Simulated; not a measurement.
# Simulated STM of V monolayer on Os(0001), started ferromagnetic, part 2 of 5

Wanted: filled- and empty-state images of V monolayer on Os(0001), started ferromagnetic.

Plane-wave DFT, PBE, built-in PAW (the session's first sound run).

So far, work function, upper face (eV): step 2 (relaxation) 4.47.

### Step 3. Band densities for the images

This step: plane-wave DFT, PBE, built-in PAW; Tersoff-Hamann images.

In the Tersoff-Hamann model the current follows the density of the states between the Fermi level and the bias, at the tip's place. That density is a faint tail, so the mesh is dense, empty bands are added and converged tightly, and narrow windows give the spectrum.

Input file input.yaml:

```yaml
crystal:
  lattice:
    - [5.48, 0.0, 0.0]
    - [1.37, 2.3729096064, 0.0]
    - [0.0, 0.0, 25.65292]
  atoms:
    - { symbol: Os, position: [0.0, 0.0, 0.3313462951] }
    - { symbol: Os, position: [0.5, 0.0, 0.3313462951] }
    - { symbol: Os, position: [0.33333333, 0.66666667, 0.4156731475] }
    - { symbol: Os, position: [0.83333333, 0.66666667, 0.4156731475] }
    - { symbol: Os, position: [1.1e-09, -1.1e-09, 0.4994725745] }
    - { symbol: Os, position: [0.5000000011, -1.1e-09, 0.4994725745] }
    - { symbol: Os, position: [0.3333333351, 0.6666666649, 0.5860892046] }
    - { symbol: Os, position: [0.8333333351, 0.6666666649, 0.5860892046] }
    - { symbol: V, position: [-1.84e-08, 1.84e-08, 0.6687840008], spin: 3.0 }
    - { symbol: V, position: [0.4999999816, 1.84e-08, 0.6687840008], spin: 3.0 }
magnetization:
  spin_polarized: true
kpoints:
  mp_grid: { grid: [12, 24, 1] }
hamiltonian:
  xc: pbe
scf:
  occupations: { method: fermi_dirac, width: 0.05 }
  convergence: { dr2_threshold: 1.0e-09 }
  n_extra_bands: 22
efield:
  axis: 3
  dipole_correction: true
  ramp_position: 0.97
  ramp_width: 0.06
output:
  band_densities:
    - { e_range: [-0.2, 0] }
    - { e_range: [-0.7, 0] }
    - { e_range: [-1.5, 0] }
    - { e_range: [0, 0.2] }
    - { e_range: [0, 0.7] }
    - { e_range: [0, 1.5] }
    - { e_range: [-2.0, -1.8] }
    - { e_range: [-1.8, -1.6] }
    - { e_range: [-1.6, -1.4] }
    - { e_range: [-1.4, -1.2] }
    - { e_range: [-1.2, -1.0] }
    - { e_range: [-1.0, -0.8] }
    - { e_range: [-0.8, -0.6] }
    - { e_range: [-0.6, -0.4] }
    - { e_range: [-0.4, -0.2] }
    - { e_range: [0.2, 0.4] }
    - { e_range: [0.4, 0.6] }
    - { e_range: [0.6, 0.8] }
    - { e_range: [0.8, 1.0] }
    - { e_range: [1.0, 1.2] }
    - { e_range: [1.2, 1.4] }
    - { e_range: [1.4, 1.6] }
    - { e_range: [1.6, 1.8] }
    - { e_range: [1.8, 2.0] }
  band_residual_tolerance: 0.0001
  dos: { projected: true, e_range: [-5, 4] }
  write_potential: true
  write_density: true
  volumetric_format: npy
```

Launch:

```console
dft run input.yaml --threads 8 --pin off --max-ram 12288MiB --backend cpu --events-out ev --progress --plain --runs-dir out
```

Numbers of over 12 decimals in the logs are rounded to 6 here.

The program printed:

```text
[...]
Crystal: 10 atoms, lattice volume = 333.579 Å³
Basis set: ecut = 420 eV, 6495 PW (Γ)
Bands: 99, of which v1, the nominal top of the filled ones, is band 77 counted from 1 (76 counted from 0)
Symmetry: 4 space group operations
k-points: 85 of 288 (time reversal used)
[...]
Starting moments: Σ|m| = 6 μB on 2 of 10 sites
[...]
SCF iter   1: F=—  HF=-96901.001047 eV  |F-HF|=—  |Δ(HF+E_count)|=         —  Δρ=5.45e-2 (↑5.45e-2 ↓4.46e-2)  dr2=4.72e1  dr2_m=5.97e0  M=1.867 μB ∫|m|=2.465 μB  β_m=0.44  ethr=3.10e-3  p=0.000 e·Å  D=2.78e-7 V/Å  ΔV_dip=-0.00 eV  dr2_dipole=1.18e1  V_vac-E_F(+/−)=7.01/7.01 eV  ⟨swp⟩=8.6  Hψ=76073  notcnv=0  defer=184
[...]
SCF iter  16: F=-96896.438909 eV  HF=-96896.438909 eV  |F-HF|=0.00e0  |Δ(HF+E_count)|=  5.97e-10  Δρ=1.44e-7 (↑1.43e-7 ↓1.44e-7)  dr2=2.25e-10  dr2_m=1.94e-11  M=2.281 μB ∫|m|=2.517 μB  ethr=1.00e-12  p=0.067 e·Å  D=3.66e-2 V/Å  ΔV_dip=-0.94 eV  dr2_dipole=2.96e-12  V_vac-E_F(+/−)=4.40/5.34 eV  ⟨swp⟩=14.5  Hψ=78047  notcnv=0
SCF 1 converged in 16 iterations: F = -96896.438909 eV  dr2 = 2.25e-10
[...]
Symmetry: 2 space group operations
[...]
SCF iter   1: F=—  HF=-96896.438909 eV  |F-HF|=—  |Δ(HF+E_count)|=         —  Δρ=1.44e-7 (↑1.43e-7 ↓1.44e-7)  dr2=2.24e-10  dr2_m=1.94e-11  M=2.281 μB ∫|m|=2.517 μB  ethr=1.00e-12  p=0.067 e·Å  D=3.66e-2 V/Å  ΔV_dip=-0.94 eV  dr2_dipole=3.11e-12  V_vac-E_F(+/−)=4.40/5.34 eV  ⟨swp⟩=1.2  Hψ=66554  notcnv=0
efield: sawtooth ramp at fractional position 0.9700 (kept from the solve that this one continues, or follows in the run), width 0.0600; the density the first Hamiltonian is built on has a dipole p = 0.067 e·Å; the dipole correction subtracts the counter field D = 3.66e-2 V/Å, which shifts the + side's vacuum level by -0.94 eV against the − side's; the planar-averaged density in the ramp window peaks in size at 4.6e-6 e/Å³
[...]
SCF iter   2: F=—  HF=-96896.438909 eV  |F-HF|=—  |Δ(HF+E_count)|=   3.42e-9  Δρ=8.10e-7 (↑7.77e-7 ↓8.10e-7)  dr2=2.86e-7  dr2_m=2.34e-11  M=2.281 μB ∫|m|=2.517 μB  β_m=0.30  ethr=1.00e-12  p=0.067 e·Å  D=3.66e-2 V/Å  ΔV_dip=-0.94 eV  dr2_dipole=1.38e-7  V_vac-E_F(+/−)=4.40/5.34 eV  ⟨swp⟩=1.1  Hψ=58166  notcnv=0
[...]
SCF iter   4: F=-96896.438909 eV  HF=-96896.438909 eV  |F-HF|=6.26e-10  |Δ(HF+E_count)|=   1.44e-9  Δρ=9.63e-8 (↑9.63e-8 ↓7.29e-8)  dr2=6.12e-10  dr2_m=9.45e-12  M=2.281 μB ∫|m|=2.517 μB  ethr=1.00e-12  p=0.067 e·Å  D=3.66e-2 V/Å  ΔV_dip=-0.94 eV  dr2_dipole=2.62e-10  V_vac-E_F(+/−)=4.40/5.34 eV  ⟨swp⟩=1.2  Hψ=37771  notcnv=0
SCF 2 converged in 4 iterations: F = -96896.438909 eV  dr2 = 6.12e-10
[...]
WARN: the run takes no state from an SCF along what the orbitals of the run's state read of its open shells (or to have them read: on a GPU, or by another smearing), with 2 of the crystal's symmetry operations given up: the memory left no room for the minimisation of its SCF, so that no field was tried
[...]
NSCF: frozen V_eff on 49 k-points
[...]
SCF converged after 16 iterations
Magnetization: 2.2813 μB (78.1406 up, 75.8594 down)
Absolute magnetization: 2.5184 μB (∫|ρ↑−ρ↓|, with the PAW one-centre terms)
[...]
Per-site moments (μB) at R_I (Å): [(-0.011963, 1.105477), (-0.011963, 1.105477), (0.00842932, 1.100977), (0.00842932, 1.100977), (-0.000190786, 1.100977), (-0.000190786, 1.100977), (-0.034444, 1.091584), (-0.034444, 1.091584), (0.852133, 1.091584), (0.852133, 1.091584)]
Free energy (F): -96896.438909 eV
[...]
Internal energy: -96896.356073 eV  (E = F + TS)
E sigma→0 (E₀):  -96896.397491 eV
Entropy (-TS):   -0.082836 eV (-8.284 meV/atom)
Fermi energy:    7.319061 eV
Dipole field:    D = 0.036590 V/Å  (p = 0.067453 e·Å, saw-weighted, corrected)
Work function:   Φ+ = 4.3985 eV   Φ− = 5.3371 eV
[...]
--- Band table (eV; the first three rows and the last of 170) ---
  k-point 0 ↑: bands = [... 73 lower, 6.7781, 6.8049, 7.0107, 7.0107, 7.1003, 7.5834, 7.8391, 7.8391, ... 18 higher]
  k-point 1 ↑: bands = [... 73 lower, 6.7000, 6.7505, 6.9617, 7.0253, 7.0974, 7.3664, 7.8282, 7.8447, ... 18 higher]
  k-point 2 ↑: bands = [... 73 lower, 6.5523, 6.6587, 6.8266, 7.0141, 7.0655, 7.1478, 7.3213, 7.6104, ... 18 higher]
  k-point 84 ↓: bands = [... 73 lower, 7.2369, 7.3996, 7.3996, 7.5992, 7.5992, 7.9899, 7.9899, 8.7335, ... 18 higher]
--- Band densities, each state counted as filled ---
  window                                       electrons  max residual (eV)  cut levels
  e_range: [-0.2, 0]                 0.645833 + 0.888889             4.7e-6           0
  e_range: [-0.7, 0]                 4.170139 + 3.663194             4.7e-6           0
  e_range: [-1.5, 0]                 9.142361 + 7.118056             4.7e-6           0
  e_range: [0, 0.2]                  0.750000 + 1.479167             1.1e-5           0
  e_range: [0, 0.7]                  3.402778 + 4.406250             4.9e-5           0
  e_range: [0, 1.5]                  7.520833 + 8.447917             4.9e-5           0
  e_range: [-2, -1.8]                1.020833 + 1.458333             1.1e-6           0
  e_range: [-1.8, -1.6]              0.954861 + 1.052083             1.6e-6           0
  e_range: [-1.6, -1.4]              1.010417 + 0.986111             1.7e-6           0
  e_range: [-1.4, -1.2]              1.069444 + 0.663194             1.8e-6           0
  e_range: [-1.2, -1]                1.236111 + 0.833333             2.3e-6           0
  e_range: [-1, -0.8]                1.416667 + 1.034722             2.9e-6           0
  e_range: [-0.8, -0.6]              1.534722 + 1.010417             2.7e-6           0
  e_range: [-0.6, -0.4]              1.451389 + 1.086806             2.9e-6           0
  e_range: [-0.4, -0.2]              1.267361 + 1.177083             2.9e-6           0
  e_range: [0.2, 0.4]                0.670139 + 1.312500             2.3e-5           0
  e_range: [0.4, 0.6]                1.513889 + 0.989583             4.9e-5           0
  e_range: [0.6, 0.8]                0.885417 + 0.958333             4.3e-5           0
  e_range: [0.8, 1]                  0.954861 + 1.190972             4.7e-5           0
  e_range: [1, 1.2]                  1.104167 + 1.229167             4.7e-5           0
  e_range: [1.2, 1.4]                0.996528 + 0.843750             3.1e-5           0
  e_range: [1.4, 1.6]                1.034722 + 1.184028             3.2e-5           0
  e_range: [1.6, 1.8]                1.833333 + 0.979167             3.5e-5           0
  e_range: [1.8, 2]                  1.416667 + 1.402778             3.2e-5           0
```

It took 8.5 min on 8 threads of Arm Neoverse N1, shared host; peak memory 5.6 GiB.

The column dr2 measures how far the density is from self-consistency, as an energy; F and HF (Harris–Foulkes) agree once it is small.

Numbers from this step:

```yaml
energy_at_zero_smearing: -96896.3975 eV
total_moment: 2.281 μB
work_function_upper_face: 4.398 eV
work_function_lower_face: 5.337 eV
dipole_along_the_normal: 0.06745 e·Å
decay_constant_at_minus_0p2_v: 1.106 Å⁻¹
decay_constant_at_minus_0p7_v: 1.115 Å⁻¹
decay_constant_at_minus_1p5_v: 1.144 Å⁻¹
decay_constant_at_plus_0p2_v: 1.036 Å⁻¹
decay_constant_at_plus_0p7_v: 1.054 Å⁻¹
decay_constant_at_plus_1p5_v: 1.056 Å⁻¹
step_between_the_vacuum_levels: -0.9386 eV
```

Tip height over the top atom over a1 and a2. Constant current at the density 1.286e-03 e/Å^3, sample bias +0.7 V.

Ten even steps from '0' (2.983 Å) to '9' (3.010 Å):
```
00257886410025788641
00247887420024788742
11247898631124789863
22247898742224789874
43357899864335789986
54457899875445789987
65557899986555789998
76667899987666789998
87777899988777789998
87777888888777788888
88777888888877788888
77888777777788877777
67788776666778877666
56788765445678876544
45778764434577876443
24678764222467876422
13577764211357776421
02467764200246776420
01357874200135787420
00257875200025787520
```
Columns: a1 from 0 to 0.95; rows upwards: a2 from 0 to 0.95.

Tip height over the top atom over a1 and a2. Constant current at the density 1.770e-03 e/Å^3, sample bias +1.5 V, tip polarisation 0.4 along the up spin.

Values in Å, 12 rows by 16 columns, each cell a mean:
```
3.025 3.021 3.011 2.998 2.989 2.993 3.005 3.017 3.025 3.021 3.011 2.998 2.989 2.993 3.005 3.017
3.020 3.019 3.011 2.998 2.987 2.988 2.998 3.010 3.020 3.019 3.011 2.998 2.987 2.988 2.998 3.010
3.012 3.014 3.009 2.998 2.986 2.984 2.990 3.001 3.012 3.014 3.009 2.998 2.986 2.984 2.990 3.001
3.002 3.006 3.004 2.997 2.986 2.982 2.984 2.992 3.002 3.006 3.004 2.997 2.986 2.982 2.984 2.992
2.995 2.999 2.999 2.995 2.987 2.983 2.984 2.988 2.995 2.999 2.999 2.995 2.987 2.983 2.984 2.988
2.991 2.994 2.994 2.993 2.989 2.987 2.986 2.987 2.991 2.994 2.994 2.993 2.989 2.987 2.986 2.987
2.992 2.991 2.991 2.991 2.992 2.993 2.993 2.993 2.992 2.991 2.991 2.991 2.992 2.993 2.993 2.993
2.998 2.993 2.990 2.990 2.994 2.998 3.001 3.001 2.998 2.993 2.990 2.990 2.994 2.998 3.001 3.001
3.006 2.999 2.992 2.990 2.994 3.002 3.008 3.010 3.006 2.999 2.992 2.990 2.994 3.002 3.008 3.010
3.016 3.007 2.997 2.991 2.994 3.003 3.013 3.018 3.016 3.007 2.997 2.991 2.994 3.003 3.013 3.018
3.022 3.014 3.002 2.993 2.993 3.002 3.014 3.022 3.022 3.014 3.002 2.993 2.993 3.002 3.014 3.022
3.025 3.019 3.007 2.995 2.991 2.999 3.012 3.022 3.025 3.019 3.007 2.995 2.991 2.999 3.012 3.022
```
Columns: a1 from 0 to 0.95; rows upwards: a2 from 0 to 0.95.

Tip height over the top atom over a1 and a2. Constant current at the density 1.375e-03 e/Å^3, sample bias -1.5 V.

Ten even steps from '0' (2.959 Å) to '9' (3.021 Å):
```
00257886410025788641
00257887520025788752
11257898631125789863
32357999753235799975
43457999864345799986
54457999975445799997
65567899986556789998
76667899987666789998
87778899998777889999
88888889988888888998
88888888888888888888
78888877777888887777
67888876666788887666
56888865555688886555
45788865434578886543
34688864323468886432
13578864211357886421
02468864200246886420
01468875200146887520
00357875300035787530
```
Columns: a1 from 0 to 0.95; rows upwards: a2 from 0 to 0.95.

Tip height over the top atom over a1 and a2. Constant current at the density 1.687e-03 e/Å^3, sample bias -1.5 V, tip polarisation 0.4 along the up spin.

Ten even steps from '_' (2.964 Å) to '@' (3.020 Å):
```
____::++##%%%%**--..____::++##%%%%**--..
____::++##%%%%##++::____::++##%%%%##++::
....::++##%%@@%%**--....::++##%%@@%%**--
--::--++##%%@@%%##++--::--++##%%@@%%##++
==----++##%%@@@@%%**==----++##%%@@@@%%**
++====++##%%@@@@%%##++====++##%%@@@@%%##
**++++**##%%@@@@@@%%**++++**##%%@@@@@@%%
##******##%%@@@@@@%%##******##%%@@@@@@%%
%%########%%@@@@@@%%%%########%%@@@@@@%%
%%%%####%%%%%%%%%%%%%%%%####%%%%%%%%%%%%
%%%%%%%%%%%%%%%%%%%%%%%%%%%%%%%%%%%%%%%%
##%%%%%%%%%%##########%%%%%%%%%%########
**##%%%%%%####********##%%%%%%####******
++**##%%%%##**++++++++**##%%%%##**++++++
==++##%%%%##**++----==++##%%%%##**++----
--==**##%%##**==--::--==**##%%##**==--::
..--++##%%##**==::....--++##%%##**==::..
__::==**%%%%**==::____::==**%%%%**==::__
__..--**##%%##++::____..--**##%%##++::__
____--++##%%##++--______--++##%%##++--__
```
Columns: a1 from 0 to 0.95; rows upwards: a2 from 0 to 0.95.

Density over a1 and a2. Constant height 5 Å over the top atom, sample bias +0.7 V, tip polarisation 0.4 along the up spin.

Ten even steps from '0' (1.40 × 1e-5 e/Å³) to '9' (1.42 × 1e-5 e/Å³):
```
00367986410036798641
01357987530135798753
21357898632135789863
33357898653335789865
54467888765446788876
65567888876556788887
76667888887666788888
87778998998777899899
98888998899888899889
99999988899999998889
99999988789999998878
89999987678999998767
78999976667899997666
67999976556799997655
56899976435689997643
35799975333579997533
24689975312468997531
03579975300357997530
01468976300146897630
01368986300136898630
```
Columns: a1 from 0 to 0.95; rows upwards: a2 from 0 to 0.95.

The local density of states 4 A over the top atom by energy, zero at the Fermi level; values in e/(Å³ eV):

```csv
energy (eV),mean over the cell,over the first top atom,over the second top atom,over V (atom 9),over Os (atom 7)
-1.90,5.8e-6,5.6e-6,5.6e-6,5.6e-6,5.7e-6
-1.70,4.1e-6,3.9e-6,3.9e-6,3.9e-6,4.2e-6
-1.50,1.4e-5,1.4e-5,1.4e-5,1.4e-5,1.4e-5
-1.30,4.2e-5,4.0e-5,4.0e-5,4.0e-5,4.3e-5
-1.10,2.9e-5,2.6e-5,2.6e-5,2.6e-5,3.0e-5
-0.90,4.7e-5,4.5e-5,4.5e-5,4.5e-5,4.8e-5
-0.70,1.7e-4,1.6e-4,1.6e-4,1.6e-4,1.7e-4
-0.50,2.4e-4,2.4e-4,2.4e-4,2.4e-4,2.5e-4
-0.30,9.6e-5,9.3e-5,9.3e-5,9.3e-5,9.7e-5
-0.10,8.1e-5,8.0e-5,8.0e-5,8.0e-5,8.3e-5
0.10,3.0e-4,2.9e-4,2.9e-4,2.9e-4,3.0e-4
0.30,3.3e-4,3.2e-4,3.2e-4,3.2e-4,3.3e-4
0.50,1.3e-4,1.3e-4,1.3e-4,1.3e-4,1.3e-4
0.70,1.0e-4,1.0e-4,1.0e-4,1.0e-4,1.0e-4
0.90,1.4e-4,1.4e-4,1.4e-4,1.4e-4,1.4e-4
1.10,1.2e-4,1.2e-4,1.2e-4,1.2e-4,1.2e-4
1.30,1.4e-4,1.4e-4,1.4e-4,1.4e-4,1.3e-4
1.50,9.8e-5,1.1e-4,1.1e-4,1.1e-4,9.2e-5
1.70,1.4e-4,1.5e-4,1.5e-4,1.5e-4,1.3e-4
1.90,1.6e-4,1.7e-4,1.7e-4,1.7e-4,1.5e-4
```

Spin polarisation of the vacuum states at 4 A against energy, zero at the Fermi level:

```
energy (eV)  mean over the cell  over the first top atom  over the second top atom  over V (atom 9)  over Os (atom 7)
      -1.90              -0.263                   -0.282                    -0.282           -0.282            -0.258
      -1.70               0.290                    0.266                     0.266            0.266             0.302
      -1.50               0.811                    0.812                     0.812            0.812             0.812
      -1.30               0.891                    0.889                     0.889            0.889             0.893
      -1.10               0.570                    0.538                     0.538            0.538             0.583
      -0.90               0.581                    0.580                     0.580            0.580             0.584
      -0.70               0.640                    0.650                     0.650            0.650             0.637
      -0.50               0.600                    0.611                     0.611            0.611             0.599
      -0.30               0.558                    0.579                     0.579            0.579             0.549
      -0.10               0.639                    0.656                     0.656            0.656             0.620
       0.10              -0.768                   -0.774                    -0.774           -0.774            -0.765
       0.30              -0.819                   -0.824                    -0.824           -0.824            -0.816
       0.50              -0.363                   -0.349                    -0.349           -0.349            -0.374
       0.70               0.701                    0.750                     0.750            0.750             0.673
       0.90             -0.0243                   0.0135                    0.0135           0.0135           -0.0502
       1.10              -0.212                   -0.174                    -0.174           -0.174            -0.233
       1.30              -0.259                   -0.229                    -0.229           -0.229            -0.274
       1.50               0.120                    0.156                     0.156            0.156            0.0989
       1.70               0.139                    0.172                     0.172            0.172             0.118
       1.90               0.345                    0.324                     0.324            0.324             0.375
```

States from -0.2 to 0 eV. The planar mean of the window's density by height over the top atom:

```csv
height over the top atom (Å),planar mean of the window's density (e/Å³)
1.50,0.00284
1.75,0.00181
2.00,0.00112
2.25,6.8e-4
2.50,4.1e-4
2.75,2.4e-4
3.00,1.4e-4
3.25,8.4e-5
3.50,4.9e-5
3.75,2.8e-5
4.00,1.6e-5
4.25,9.3e-6
4.50,5.3e-6
4.75,3.0e-6
5.00,1.7e-6
5.25,9.6e-7
5.50,5.4e-7
5.75,3.0e-7
6.00,1.7e-7
6.25,9.4e-8
6.50,5.2e-8
6.75,2.9e-8
```

Projected DOS per atom over height of the atomic layer and energy from the Fermi level. Layers: Os2 Os2 Os2 Os2 V2 from below.

Ten even steps from '0' (0.25 states/eV) to '9' (2.59 states/eV), each cell a mean:
```
00001
00012
11248
24448
35437
33325
43215
32216
21118
31126
31139
41236
31223
42342
73432
95541
34551
33340
32340
12230
33230
34460
```
Columns: height of the atomic layer (Å) from 8.5 to 17.2; rows upwards: energy from the Fermi level (eV) from -4.97 to 3.57.

Site moment by atom:

```
atom  site moment (μB)
 Os1            -0.012
 Os2            -0.012
 Os3             0.008
 Os4             0.008
 Os5             0.000
 Os6             0.000
 Os7            -0.034
 Os8            -0.034
  V9             0.852
 V10             0.852
```

Spin density in the ca plane at fractional y = 0.000, with atoms of Os and V within 0.2 Å of it.

Ten even steps from '0' (-0.05 × 1e-1 e/Å³) to '9' (9.20 × 1e-1 e/Å³), each cell a mean:
```
00000000000000000000000147300000000000000000
00000000000000000000000012100000000000000000
00000000000000000000000000000000000000000000
00000000000000000000000000000000000000000000
00000000000000000000000000000000000000000000
00000000000000000000000012100000000000000000
00000000000000000000000147300000000000000000
00000000000000000000000169310000000000000000
00000000000000000000000034200000000000000000
00000000000000000000000001000000000000000000
00000000000000000000000000000000000000000000
00000000000000000000000000000000000000000000
00000000000000000000000001100000000000000000
00000000000000000000000034200000000000000000
00000000000000000000000169310000000000000000
```
Columns run along c (16.0 Å, from fractional 0.32 to 0.94 of the cell), rows up along a (5.5 Å). Atoms in or near the plane, at fractional coordinates: Os at (0.33, 0.00), Os at (0.33, 0.50), Os at (0.50, 0.00), Os at (0.50, 0.50), V at (0.67, 0.00), V at (0.67, 0.50).

Band density in the ca plane at fractional y = 0.000, with atoms of Os and V within 0.2 Å of it.

Ten steps, logarithmic in the rise over the least value, from '0' (0.00 Å⁻³) to '9' (0.25 Å⁻³), each cell a mean:
```
55553101001345432111113589753110000000000000
55542112212345431122223466542110000000000000
23321122221223211233332334432110000000000000
12111233321112211243332233332110000000000000
33321122221223211233332344432110000000000000
55542112212345431122223467542110000000000000
55553101001345432111113589753110000000000000
55553000001344432100013689853110000000000000
55553111112345431111123578642110000000000000
44432122222234321222333345432110000000000000
22211233321122211233332234332110000000000000
22211233321122211233332234332110000000000000
44432122222234321222333355432110000000000000
55553111112345431111123578642110000000000000
55553000001344432100013689853110000000000000
```
Columns run along c (16.0 Å, from fractional 0.32 to 0.94 of the cell), rows up along a (5.5 Å). Atoms in or near the plane, at fractional coordinates: Os at (0.33, 0.00), Os at (0.33, 0.50), Os at (0.50, 0.00), Os at (0.50, 0.50), V at (0.67, 0.00), V at (0.67, 0.50).

(Continued in part 3 of 5.)

[Logs are printed without paths, hosts, clocks, repeated set-up lines and the standing remarks that a program may print on its own settings, such as how far it seeks lower states.]

[Hosts, paths, dates, database ids (printed as entryN), source tags and the programs' standing remarks are cut or masked in the printed files.]
